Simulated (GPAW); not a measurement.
Entries from a set of simulations; values are calculated unless marked as measured.

## A Mn chain with a B atom bridging one bond: transmission at several levels

The cell holds 13 atoms: 12 Mn and 1 B. Its edges and angles: a = 9.000 Å, b = 9.000 Å, c = 30.200 Å, α = 90.0°, β = 90.0°, γ = 90.0°. Regions: left lead, 6 atoms (6 Mn); channel, 1 atom (1 B); right lead, 6 atoms (6 Mn). Vacuum lies along a and b. The structure is stacked along c, and the current runs across the ab planes.

```
method                                             : GPAW LCAO, PAW setups; Landauer transmission from Green's functions with principal layers (ASE), zero bias (and 1 further level or step)
program                                            : GPAW 26.7.0
settings of one run                                : DZP basis, PBE, grid spacing 0.18 Å, smearing width 0.1 eV, energies (-2, 2, 0.05) eV, broadening 0.0001 eV, 1×1×3 SCF mesh, 11 k-points along the leads, period 10 Å, temperature 300 K, bias (0.1, 0.2, 0.5, 1, 1.5, 2) V, collinear spin, starting moments on Mn, summing to 48 μB
cost                                               : 6 runs, 56 min in all on 1 thread of Arm Neoverse N1, shared host (the runs of this entry)
notes                                              : The geometry was built from estimated bond lengths and not relaxed, so the numbers describe this model structure. The currents use the zero-bias T(E) throughout, which holds only while the bias is small against the distance to the nearest feature. One magnetic start was tried; another order may lie lower. Within about eight thermal energies of the Fermi level ln T(E) bends sharply from one computed energy to the next, or the lead’s channel count changes, so the thermal averages, above all the thermopower, rest on an interpolation that may be rough.
conductance                                        : 1.05 G₀
transmission at the Fermi level, mean of the spins : 0.956
```

In the dzp basis the junction conducts 1.05 G₀ at 300 K, with T = 0.956 as the mean of the two spins at the Fermi level; the sz basis reaches that conductance within 10 %. The conductance differs from T at the Fermi level because it averages T(E) over the thermal window, about 0.09 eV wide, in which T changes.

[Logs are printed without paths, hosts, clocks, repeated set-up lines and the standing remarks that a program may print on its own settings, such as how far it seeks lower states.]

[Hosts, paths, dates, database ids (printed as entryN), source tags and the programs' standing remarks are cut or masked in the printed files.]
